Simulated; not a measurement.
# Simulated STM of Ni(531), part 2 of 3

Wanted: filled- and empty-state images of Ni(531).

Plane-wave DFT, PBE, built-in PAW (the session's first sound run).

So far, work function, upper face (eV): step 2 (relaxing the slab) 4.51.

## 3. Images and spectra

This step: plane-wave DFT, PBE, built-in PAW; Tersoff-Hamann images.

In the Tersoff-Hamann model the current follows the density of the states between the Fermi level and the bias, at the tip's place. That density is a faint tail, so the mesh is dense, empty bands are added and converged tightly, and narrow windows give the spectrum.

input.yaml reads:

```yaml
crystal:
  lattice:
    - [4.31110195, 0.0, 0.0]
    - [-0.71851699, 4.25080385, 0.0]
    - [0.0, 0.0, 22.9498859533]
  atoms:
    - { symbol: Ni, position: [0.77142857, 0.62857143, 0.3703722109], spin: 0.7 }
    - { symbol: Ni, position: [0.02857143, 0.17142857, 0.3962977687], spin: 0.7 }
    - { symbol: Ni, position: [0.28571429, 0.71428571, 0.4222233265], spin: 0.7 }
    - { symbol: Ni, position: [0.541867965, 0.2540734934, 0.4437498625], spin: 0.7 }
    - { symbol: Ni, position: [0.797322835, 0.797399083, 0.4708615089], spin: 0.7 }
    - { symbol: Ni, position: [0.0556237451, 0.3411578338, 0.4980160868], spin: 0.7 }
    - { symbol: Ni, position: [0.3158000887, 0.8891457254, 0.5238110246], spin: 0.7 }
    - { symbol: Ni, position: [0.5737724082, 0.4352528959, 0.5508119195], spin: 0.7 }
    - { symbol: Ni, position: [0.8253067271, 0.972696483, 0.5762237355], spin: 0.7 }
    - { symbol: Ni, position: [0.0855742382, 0.5165749331, 0.5990557606], spin: 0.7 }
    - { symbol: Ni, position: [0.3363316955, 0.0587635849, 0.6215347957], spin: 0.7 }
magnetization:
  spin_polarized: true
kpoints:
  mp_grid: { grid: [14, 14, 1] }
hamiltonian:
  xc: pbe
scf:
  occupations: { method: fermi_dirac, width: 0.05 }
  convergence: { dr2_threshold: 1.0e-09 }
  n_extra_bands: 23
efield:
  axis: 3
  dipole_correction: true
  ramp_position: 0.97
  ramp_width: 0.06
output:
  band_densities:
    - { e_range: [-0.05, 0] }
    - { e_range: [-0.4, 0] }
    - { e_range: [-1.2, 0] }
    - { e_range: [0, 0.05] }
    - { e_range: [0, 0.4] }
    - { e_range: [0, 1.2] }
    - { e_range: [-2.0, -1.8] }
    - { e_range: [-1.8, -1.6] }
    - { e_range: [-1.6, -1.4] }
    - { e_range: [-1.4, -1.2] }
    - { e_range: [-1.2, -1.0] }
    - { e_range: [-1.0, -0.8] }
    - { e_range: [-0.8, -0.6] }
    - { e_range: [-0.6, -0.4] }
    - { e_range: [-0.4, -0.2] }
    - { e_range: [-0.2, 0.0] }
    - { e_range: [0.0, 0.2] }
    - { e_range: [0.2, 0.4] }
    - { e_range: [0.4, 0.6] }
    - { e_range: [0.6, 0.8] }
    - { e_range: [0.8, 1.0] }
    - { e_range: [1.0, 1.2] }
    - { e_range: [1.2, 1.4] }
    - { e_range: [1.4, 1.6] }
    - { e_range: [1.6, 1.8] }
    - { e_range: [1.8, 2.0] }
  band_residual_tolerance: 0.0001
  dos: { projected: true, e_range: [-5, 4] }
  write_potential: true
  write_density: true
  volumetric_format: npy
```

Run with:

```
> dft run input.yaml --threads 4 --pin off --max-ram 12288MiB --backend cpu --events-out ev --progress --plain --runs-dir out
```

Numbers of over 12 decimals in the logs are rounded to 6 here.

Log:

```text
Warning: the band count 122 (scf.n_extra_bands) hosts the net moment |M| = 7.7000 μB (N_el = 198) but caps the reachable moment at 2·n_bands − N_el = 46.0000 μB, below the 124 bands that the automatic rule leaves for it — a moment growing past the seed, or the majority channel's smearing tail, pins there with fewer empty majority states than that count leaves; raise or omit scf.n_extra_bands unless the cap is intended
[...]
Crystal: 11 atoms, lattice volume = 420.572 Å³
Basis set: ecut = 420 eV, 8183 PW (Γ)
Bands: 122, of which v1, the nominal top of the filled ones, is band 99 counted from 1 (98 counted from 0)
Symmetry: 1 space group operations
k-points: 100 of 196 (time reversal used)
[...]
Starting moments: Σ|m| = 7.7 μB on 11 of 11 sites
[...]
SCF iter   1: F=—  HF=-64220.926391 eV  |F-HF|=—  |Δ(HF+E_count)|=         —  Δρ=3.34e-2 (↑2.63e-2 ↓3.34e-2)  dr2=1.19e1  dr2_m=2.78e0  M=9.709 μB ∫|m|=10.119 μB  β_m=1.00  ethr=3.10e-3  p=-0.000 e·Å  D=-5.75e-6 V/Å  ΔV_dip=0.00 eV  dr2_dipole=9.40e-3  V_vac-E_F(+/−)=6.99/6.99 eV  ⟨swp⟩=9.8  Hψ=122474  notcnv=0  defer=1057
[...]
SCF iter  19: F=-64231.516337 eV  HF=-64231.516337 eV  |F-HF|=3.27e-10  |Δ(HF+E_count)|=  2.26e-10  Δρ=1.52e-7 (↑5.45e-8 ↓1.52e-7)  dr2=1.24e-10  dr2_m=1.36e-11  M=7.778 μB ∫|m|=8.802 μB  ethr=1.00e-12  p=-0.010 e·Å  D=-4.12e-3 V/Å  ΔV_dip=0.09 eV  dr2_dipole=2.43e-12  V_vac-E_F(+/−)=4.50/4.40 eV  ⟨swp⟩=15.9  Hψ=109482  notcnv=0
SCF 1 converged in 19 iterations: F = -64231.516337 eV  dr2 = 1.24e-10
[...]
SCF converged after 19 iterations
Magnetization: 7.7783 μB (102.8892 up, 95.1108 down)
Absolute magnetization: 8.8096 μB (∫|ρ↑−ρ↓|, with the PAW one-centre terms)
[...]
Per-site moments (μB) at R_I (Å): [(0.828546, 0.996319), (0.784739, 1.005934), (0.713672, 1.008358), (0.687251, 1.001051), (0.698763, 0.996319), (0.752942, 1.004764), (0.686001, 0.971864), (0.687116, 0.990241), (0.711747, 0.993442), (0.786969, 1.004764), (0.821102, 0.971864)]
Free energy (F): -64231.516337 eV
[...]
Internal energy: -64231.353734 eV  (E = F + TS)
E sigma→0 (E₀):  -64231.435035 eV
Entropy (-TS):   -0.162603 eV (-14.782 meV/atom)
Fermi energy:    2.030687 eV
Dipole field:    D = -0.004120 V/Å  (p = -0.009575 e·Å, saw-weighted, corrected)
Work function:   Φ+ = 4.4962 eV   Φ− = 4.4016 eV
[...]
--- Band table (eV; the first three rows and the last of 200) ---
  k-point 0 ↑: bands = [... 95 lower, 1.2048, 1.2347, 1.2883, 1.3214, 1.3503, 1.4103, 1.4230, 2.7823, ... 19 higher]
  k-point 1 ↑: bands = [... 95 lower, 1.2031, 1.2431, 1.2851, 1.3277, 1.3608, 1.4121, 1.4225, 2.6907, ... 19 higher]
  k-point 2 ↑: bands = [... 95 lower, 1.2221, 1.2643, 1.3320, 1.3442, 1.3777, 1.4045, 1.4340, 2.1808, ... 19 higher]
  k-point 99 ↓: bands = [... 95 lower, 2.1373, 2.1811, 2.2387, 2.2828, 2.3324, 2.4285, 2.4748, 2.5176, ... 19 higher]
--- Band densities, each state counted as filled ---
  window                                       electrons  max residual (eV)  cut levels
  e_range: [-0.05, 0]                0.107143 + 0.765306             4.7e-6           0
  e_range: [-0.4, 0]                 0.862245 + 6.709184             4.7e-6           0
  e_range: [-1.2, 0]               15.994898 + 18.596939             4.7e-6           0
  e_range: [0, 0.05]                 0.066327 + 1.025510             5.1e-6           0
  e_range: [0, 0.4]                  0.709184 + 7.163265             5.2e-6           0
  e_range: [0, 1.2]                  2.193878 + 9.142857             4.9e-5           0
  e_range: [-2, -1.8]                2.836735 + 2.326531             2.4e-6           0
  e_range: [-1.8, -1.6]              2.887755 + 2.688776             2.3e-6           0
  e_range: [-1.6, -1.4]              2.994898 + 3.428571             1.9e-6           0
  e_range: [-1.4, -1.2]              3.321429 + 3.204082             2.1e-6           0
  e_range: [-1.2, -1]                3.668367 + 2.790816             2.3e-6           0
  e_range: [-1, -0.8]                4.790816 + 2.576531             2.3e-6           0
  e_range: [-0.8, -0.6]              4.801020 + 3.244898             2.5e-6           0
  e_range: [-0.6, -0.4]              1.872449 + 3.275510             2.6e-6           0
  e_range: [-0.4, -0.2]              0.443878 + 3.372449             2.4e-6           0
  e_range: [-0.2, 0]                 0.418367 + 3.336735             4.7e-6           0
  e_range: [0, 0.2]                  0.285714 + 3.959184             5.1e-6           0
  e_range: [0.2, 0.4]                0.423469 + 3.204082             5.2e-6           0
  e_range: [0.4, 0.6]                0.209184 + 0.744898             4.7e-5           0
  e_range: [0.6, 0.8]                0.423469 + 0.397959             4.9e-5           0
  e_range: [0.8, 1]                  0.392857 + 0.418367             3.6e-5           0
  e_range: [1, 1.2]                  0.459184 + 0.418367             4.9e-5           0
  e_range: [1.2, 1.4]                0.377551 + 0.515306             5.0e-5           0
  e_range: [1.4, 1.6]                0.382653 + 0.438776             4.3e-5           0
  e_range: [1.6, 1.8]                0.352041 + 0.413265             4.4e-5           0
  e_range: [1.8, 2]                  0.311224 + 0.433673             4.7e-5           0
```

It took 6.1 min on 4 threads of Intel Xeon 6975P-C (Granite Rapids), shared host; peak memory 8.9 GiB.

In the SCF lines HF is the Harris–Foulkes energy and dr2 the Hartree energy of the density residual, in eV; the loop may stop once dr2 is under the threshold and the program's other checks hold. Hψ counts applications of the Hamiltonian.

Numbers from this step:

```yaml
energy_at_zero_smearing: -64231.4350 eV
total_moment: 7.778 μB
work_function_upper_face: 4.496 eV
work_function_lower_face: 4.402 eV
dipole_along_the_normal: -0.009575 e·Å
decay_constant_at_minus_0p05_v: 1.145 Å⁻¹
decay_constant_at_minus_0p4_v: 1.184 Å⁻¹
decay_constant_at_minus_1p2_v: 1.210 Å⁻¹
decay_constant_at_plus_0p05_v: 1.124 Å⁻¹
decay_constant_at_plus_0p4_v: 1.132 Å⁻¹
decay_constant_at_plus_1p2_v: 1.016 Å⁻¹
step_between_the_vacuum_levels: 0.09452 eV
```

Tip height over the top atom over a1 and a2. Constant current at the density 6.318e-07 e/Å^3, sample bias +0.05 V, tip polarisation 0.4 along the up spin.

Ten even steps from '0' (3.87 Å) to '9' (4.10 Å), each cell a mean:
```
677899999999877654432222223345
677889999998876554322111123345
667889999988766543221111122345
667888888887765432210000112345
567788888877654432100000112345
567778888776554321100000112345
567777877766543321000000112345
566777777765543221000000112345
566777777665543221000000122345
566777777665543321100001123345
566777777665544322111111223445
666777777766554432221112233445
667777777776655443322222233445
667777887777665544333222334455
667788888887766554433333334455
667788888888776655443333334455
677888999988877665544333334455
677889999999887765544333334455
677889999999887766544333334455
677899999999987765544333334455
677899999999987765543332333455
677899999999887665433222233445
```
Columns: a1 from 0 to 0.967; rows upwards: a2 from 0 to 0.967.

Tip height over the top atom over a1 and a2. Constant current at the density 2.394e-05 e/Å^3, sample bias -0.05 V.

Ten even steps from '0' (2.15 Å) to '9' (2.76 Å), each cell a mean:
```
677899999999987765543222223445
677889999999887665433222223445
677888999988876654332211223345
667788888887766543321111123345
567778888777665433211111123345
566777777766554322110001123345
566667766665443221000001123345
556666666554432210000001123344
556666665544332110000001223344
555666655544322110000011223444
555666555544332110000011223444
555666655544432211111112233444
555666665555443322111112233444
556666666655544332222222233444
556666777666655443332222233444
556677777777666554433222233344
566777888887776655443322233345
567778888888877665543332233345
667788999999887766544332233345
667889999999988776544332223445
677889999999988776544322223445
677899999999988766543322223445
```
Columns: a1 from 0 to 0.967; rows upwards: a2 from 0 to 0.967.

Tip height over the top atom over a1 and a2. Constant current at the density 2.050e-05 e/Å^3, sample bias -0.05 V, tip polarisation 0.4 along the up spin.

Values in Å, 12 rows by 16 columns, each cell a mean:
```
2.58 2.64 2.70 2.73 2.74 2.72 2.69 2.63 2.56 2.48 2.40 2.34 2.32 2.34 2.41 2.49
2.56 2.62 2.67 2.69 2.70 2.68 2.64 2.58 2.50 2.41 2.34 2.29 2.28 2.33 2.40 2.48
2.53 2.58 2.62 2.63 2.63 2.60 2.55 2.49 2.40 2.32 2.26 2.23 2.25 2.31 2.38 2.46
2.50 2.54 2.57 2.57 2.56 2.52 2.47 2.40 2.31 2.24 2.20 2.20 2.23 2.30 2.37 2.44
2.48 2.51 2.53 2.52 2.50 2.46 2.40 2.33 2.25 2.19 2.17 2.19 2.24 2.30 2.37 2.43
2.47 2.50 2.51 2.50 2.48 2.44 2.38 2.32 2.25 2.21 2.19 2.21 2.25 2.31 2.37 2.43
2.47 2.50 2.51 2.51 2.49 2.46 2.42 2.37 2.32 2.27 2.25 2.25 2.28 2.33 2.38 2.43
2.47 2.51 2.53 2.55 2.54 2.53 2.50 2.45 2.40 2.35 2.31 2.30 2.31 2.34 2.38 2.43
2.49 2.54 2.58 2.61 2.62 2.61 2.58 2.54 2.49 2.43 2.38 2.34 2.33 2.34 2.38 2.44
2.52 2.58 2.63 2.67 2.68 2.68 2.65 2.61 2.56 2.49 2.42 2.37 2.34 2.35 2.39 2.45
2.55 2.62 2.68 2.71 2.73 2.72 2.70 2.66 2.59 2.52 2.45 2.38 2.35 2.36 2.40 2.47
2.57 2.65 2.70 2.73 2.75 2.74 2.71 2.66 2.60 2.52 2.44 2.37 2.34 2.35 2.41 2.49
```
Columns: a1 from 0 to 0.967; rows upwards: a2 from 0 to 0.967.

Tip height over the top atom over a1 and a2. Constant current at the density 6.687e-07 e/Å^3, sample bias -0.05 V, tip polarisation 0.4 along the up spin.

Ten even steps from '_' (3.87 Å) to '@' (4.12 Å), each cell a mean:
```
**##%%%%@@@@@@@@@@@@@@@@%%####**++====--::::::::::----==++**
**##%%%%@@@@@@@@@@@@@@%%%%##****++==----::::::::::----==++++
**####%%%%@@@@@@@@@@%%%%####**++==----::::....::::::--==++++
****##%%%%%%%%%%%%%%%%####**++====--::::........::::--====++
++**####%%%%%%%%%%####****++====--::::............::----==++
++****##############****++====--::::....______....::::--====
++++******######******++====--::::....__________....::----==
==++++**************++++==----::....____________....::::--==
==++++++********++++++====--::::..________________..::::--==
====++++++++++++++++====----::::..________________..::::----
====++++++++++++++++====----::::....______________..::::----
====++++++++++++++++++====----::......__________....::::----
====++++++********++++++====----::......________....::::----
==++++++**************++++====----::................::::----
==++++******######******++++====----::::..........::::----==
++++****################****++====----::::......::::::----==
++****######%%%%%%%%%%####****++====----::::::::::::----====
++**####%%%%%%%%%%%%%%%%####****++====--::::::::::::----==++
****##%%%%%%@@@@@@@@@@%%%%####**++++==----::::::::----====++
**####%%%%@@@@@@@@@@@@@@%%%%##**++++==----::::::::----==++++
**##%%%%@@@@@@@@@@@@@@@@%%%%##****++==----::::::::----==++++
**##%%%%@@@@@@@@@@@@@@@@%%%%##**++++==----::::::::----==++**
```
Columns: a1 from 0 to 0.967; rows upwards: a2 from 0 to 0.967.

Density over a1 and a2. Constant height 4 Å over the top atom, sample bias +0.05 V.

Ten even steps from '0' (0.71 × 1e-6 e/Å³) to '9' (1.15 × 1e-6 e/Å³), each cell a mean:
```
566788999998876554322111112234
556788999988776543221111112234
456788899887765433211000011234
456778888877654432110000011233
456778888776554321100000011233
456677777766543321000000011233
456677777665543211000000011234
456677777665443211000000011234
456677776655433211000000112234
556677776655443221100000112334
556677776665443221111011122334
556677777665544322211111222344
556677777766554433222112223344
556677777776655443322222223344
566777888777665544333222233344
566778888887776554433322233344
566778888888877655443332233344
566788899998887665443332233344
566788999999887665443322223344
566788999999887665443322223344
566789999999887655433222222334
566789999999887654432221122334
```
Columns: a1 from 0 to 0.967; rows upwards: a2 from 0 to 0.967.

The local density of states 4 A over the top atom by energy, zero at the Fermi level; values in e/(Å³ eV):

```
energy (eV)  mean over the cell  over Ni (atom 11)
      -1.90              2.3e-6             2.5e-6
      -1.70              4.4e-6             4.7e-6
      -1.50              6.2e-6             7.5e-6
      -1.30              5.9e-6             6.6e-6
      -1.10              9.1e-6             9.7e-6
      -0.90              1.2e-5             1.6e-5
      -0.70              2.0e-5             2.8e-5
      -0.50              1.5e-5             1.9e-5
      -0.30              1.5e-5             2.0e-5
      -0.10              1.5e-5             2.1e-5
      -0.03              1.6e-5             2.1e-5
       0.03              1.9e-5             2.3e-5
       0.10              2.3e-5             3.2e-5
       0.30              2.2e-5             3.5e-5
       0.50              1.2e-5             1.7e-5
       0.70              2.7e-5             3.5e-5
       0.90              5.7e-5             6.9e-5
       1.10              8.1e-5             1.0e-4
       1.30              1.3e-4             1.6e-4
       1.50              1.1e-4             1.4e-4
       1.70              1.0e-4             1.5e-4
       1.90              8.6e-5             1.3e-4
```

Table of spin polarisation of the vacuum states at 4 A by energy, zero at the Fermi level:

```
energy (eV)  mean over the cell  over Ni (atom 11)
      -1.90               0.238              0.240
      -1.70               0.387              0.397
      -1.50               0.370              0.412
      -1.30               0.376              0.491
      -1.10              0.0735              0.235
      -0.90               0.189              0.423
      -0.70               0.216              0.321
      -0.50            -0.00176             0.0991
      -0.30              -0.355             -0.296
      -0.10              -0.261             -0.214
      -0.03              -0.446             -0.423
       0.03              -0.806             -0.782
       0.10              -0.684             -0.683
       0.30              -0.554             -0.675
       0.50              -0.505             -0.537
       0.70               0.544              0.516
       0.90               0.818              0.820
       1.10               0.141              0.166
       1.30              -0.143            -0.0993
       1.50              -0.320             -0.280
       1.70             -0.0342              0.117
       1.90              -0.146             -0.136
```

States from -1.2 to 0 eV. Table of planar mean of the window's density by height over the top atom:

```csv
height over the top atom (Å),planar mean of the window's density (e/Å³)
1.50,0.00668
1.75,0.00370
2.00,0.00204
2.25,0.00113
2.50,6.2e-4
2.75,3.4e-4
3.00,1.9e-4
3.25,1.0e-4
3.50,5.7e-5
3.75,3.1e-5
4.00,1.7e-5
4.25,9.3e-6
4.50,5.1e-6
4.75,2.8e-6
5.00,1.5e-6
5.25,8.2e-7
5.50,4.4e-7
5.75,2.4e-7
6.00,1.3e-7
6.25,7.2e-8
6.50,3.9e-8
6.75,2.2e-8
7.00,1.2e-8
```

Projected DOS per atom over height of the atomic layer and energy from the Fermi level. Layers: Ni Ni Ni Ni Ni Ni Ni Ni Ni Ni Ni from below.

Ten even steps from '_' (0.11 states/eV) to '@' (4.20 states/eV), each cell a mean:
```
______________________
______________________
______________________
______________________
______________________
______________________
______________________
______________________
......................
++==------==------====
**==----------==--==++
@@%%%%############%%%%
@@##****++++++****##@@
####**++++**++++**##**
****++++======++******
++++**++++++==++++++++
--====================
::----====--====----::
..::::----------::::..
__..::::--==--::::....
____....::::::....____
______________________
```
Columns: height of the atomic layer (Å) from 8.5 to 14.3 (not evenly spaced); rows upwards: energy from the Fermi level (eV) from -4.97 to 3.92.

Site moment by atom:

```
atom  site moment (μB)
 Ni1             0.829
 Ni2             0.785
 Ni3             0.714
 Ni4             0.687
 Ni5             0.699
 Ni6             0.753
 Ni7             0.686
 Ni8             0.687
 Ni9             0.712
Ni10             0.787
Ni11             0.821
```

Spin density in the cb plane at fractional x = 0.056, with atoms of Ni within 0.2 Å of it.

Values in units of 1e-1 e/Å³, 6 rows by 16 columns, each cell a mean:
```
 0.0  0.0  0.0  0.0  0.0 -0.1 -0.1 -0.1 -0.1 -0.1 -0.1 -0.1  0.0  0.0  0.0  0.0
 0.0  0.0  0.0  0.0  0.0 -0.1  0.0 -0.1 -0.1 -0.1  0.3  0.0  0.0  0.0  0.0  0.0
 0.0  0.0  0.0  0.0  0.0 -0.1  0.0  0.0  0.2  0.0  8.7  1.3  0.0  0.0  0.0  0.0
 0.0  0.0  0.0  0.0  0.0  0.1  0.1  0.8  9.9  0.1  3.4  0.5  0.0  0.0  0.0  0.0
 0.0  0.0  0.0  0.0  0.0  4.8  5.1  0.5  4.3  0.0  0.0 -0.1  0.0  0.0  0.0  0.0
 0.0  0.0  0.0  0.0  0.0  2.1  2.4 -0.1 -0.1  0.0  0.0  0.0  0.0  0.0  0.0  0.0
```
Columns run along c (16.0 Å, from fractional 0.14 to 0.84 of the cell), rows up along b (4.3 Å). Atoms in or near the plane, at fractional coordinates: Ni at (0.40, 0.17), Ni at (0.50, 0.34), Ni at (0.60, 0.52).

Band density in the cb plane at fractional x = 0.056, with atoms of Ni within 0.2 Å of it.

Ten steps, logarithmic in the rise over the least value, from '0' (0.00 Å⁻³) to '9' (0.18 Å⁻³), each cell a mean:
```
00000000000000011100000000011001100000000000
00000000000000000000000000000000000000000000
00000000000001100110000000001110000000000000
00000000000001110110000000023431100000000000
00000000000000100110011110147863100000000000
00000000000000000000135531038974100000000000
00000000000000112100159951014542100000000000
00000000000001345410159951001111000000000000
00000000000002489830135531000000000000000000
00000000000001368741011100000001000000000000
00000000000001134310000000011011100000000000
```
Columns run along c (16.0 Å, from fractional 0.14 to 0.84 of the cell), rows up along b (4.3 Å). Atoms in or near the plane, at fractional coordinates: Ni at (0.40, 0.17), Ni at (0.50, 0.34), Ni at (0.60, 0.52).

Band density in the cb plane at fractional x = 0.056, with atoms of Ni within 0.2 Å of it.

Ten steps, logarithmic in the rise over the least value, from '0' (0.0 Å⁻³) to '9' (1.5 Å⁻³), each cell a mean:
```
00000000000000011100000000010001100000000000
00000000000000000000000000000000000000000000
00000000000001100011000000001110000000000000
00000000000001100111000000013431100000000000
00000000000000000110001100147863100000000000
00000000000000000000124420038973100000000000
00000000000000112110258851024542100000000000
00000000000001246420148852001111000000000000
00000000000001489831025421000000000000000000
00000000000001369741001100011000000000000000
00000000000001234310000000011001100000000000
```
Columns run along c (16.0 Å, from fractional 0.14 to 0.84 of the cell), rows up along b (4.3 Å). Atoms in or near the plane, at fractional coordinates: Ni at (0.40, 0.17), Ni at (0.50, 0.34), Ni at (0.60, 0.52).

By hand: a state at energy E under a flat barrier decays with κ = 0.512 √(barrier in eV) Å⁻¹. For the window at +0.05 V the mean barrier is 4.50 − (+0.03) = 4.47 eV, so κ = 1.08 Å⁻¹ for states at the zone centre; the fit gives 1.12 Å⁻¹. It is larger, as for states with momentum along the surface, which decay faster.

Over the biases and setpoints the corrugation runs from 0.22 to 0.75 Å.

[end of part 2 of 3]

[Logs are printed without paths, hosts, clocks, repeated set-up lines and the standing remarks that a program may print on its own settings, such as how far it seeks lower states.]

[Hosts, paths, dates, database ids (printed as entryN), source tags and the programs' standing remarks are cut or masked in the printed files.]
